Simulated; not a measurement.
# Calculated records

```
! title: CrI3 monolayer in a perpendicular field
! method: plane-wave DFT, PBE-D3(BJ), built-in PAW (set soft_1); PAW set soft_1 (and 1 further level or step)
! program: unnamed code
! settings of one run: cutoff 420 eV, 12×12×1 k-mesh, smearing width 0.02585 eV, collinear spin, 1 layers, stack CrI3 monolayer, PAW set soft 1, starting moments -0.05 -0.05 -0.05 2.93 2.93 -0.05 -0.05 -0.05 μB
! cost: 4 runs, 11 min in all on 4 threads of Intel Xeon Platinum 8259CL at 2.50GHz (Skylake/Cascade Lake), shared host (the runs of this entry)
! notes: The run is spin-polarised, with a total moment of 6.00 μB a cell (absolute 7.17). The program’s warnings: stability check not made and xc potential rough in thin density. Semilocal functionals give gaps that are too small, and excitons are not included. Spin-orbit coupling is left out, which matters for the bands of elements this heavy.
! gap without field: 1.28 eV
! ionisation energy, upper face: 5.67 eV
! electron affinity, upper face: 4.39 eV
! equivalent conductor thickness, atoms held: 5.36 Å
CELL_PARAMETERS angstrom
6.83580 0.00000 0.00000
-3.41790 5.91998 0.00000
0.00000 0.00000 21.12831
ATOMIC_POSITIONS crystal
I 0.64851 0.00000 0.42597
I 0.00000 0.64851 0.42597
I 0.35149 0.35149 0.42597
Cr 0.33333 0.66667 0.50000
Cr 0.66667 0.33333 0.50000
I 0.35149 0.00000 0.57403
I 0.00000 0.35149 0.57403
I 0.64851 0.64851 0.57403
```

[Logs are printed without paths, hosts, clocks, repeated set-up lines and the standing remarks that a program may print on its own settings, such as how far it seeks lower states.]

[Hosts, paths, dates, database ids (printed as entryN), source tags and the programs' standing remarks are cut or masked in the printed files.]

[Maps of the electrostatic potential energy from the program leave out the sawtooth potential of an applied field or a dipole correction, so their vacuum need not be flat; planar profiles and work functions include it.]
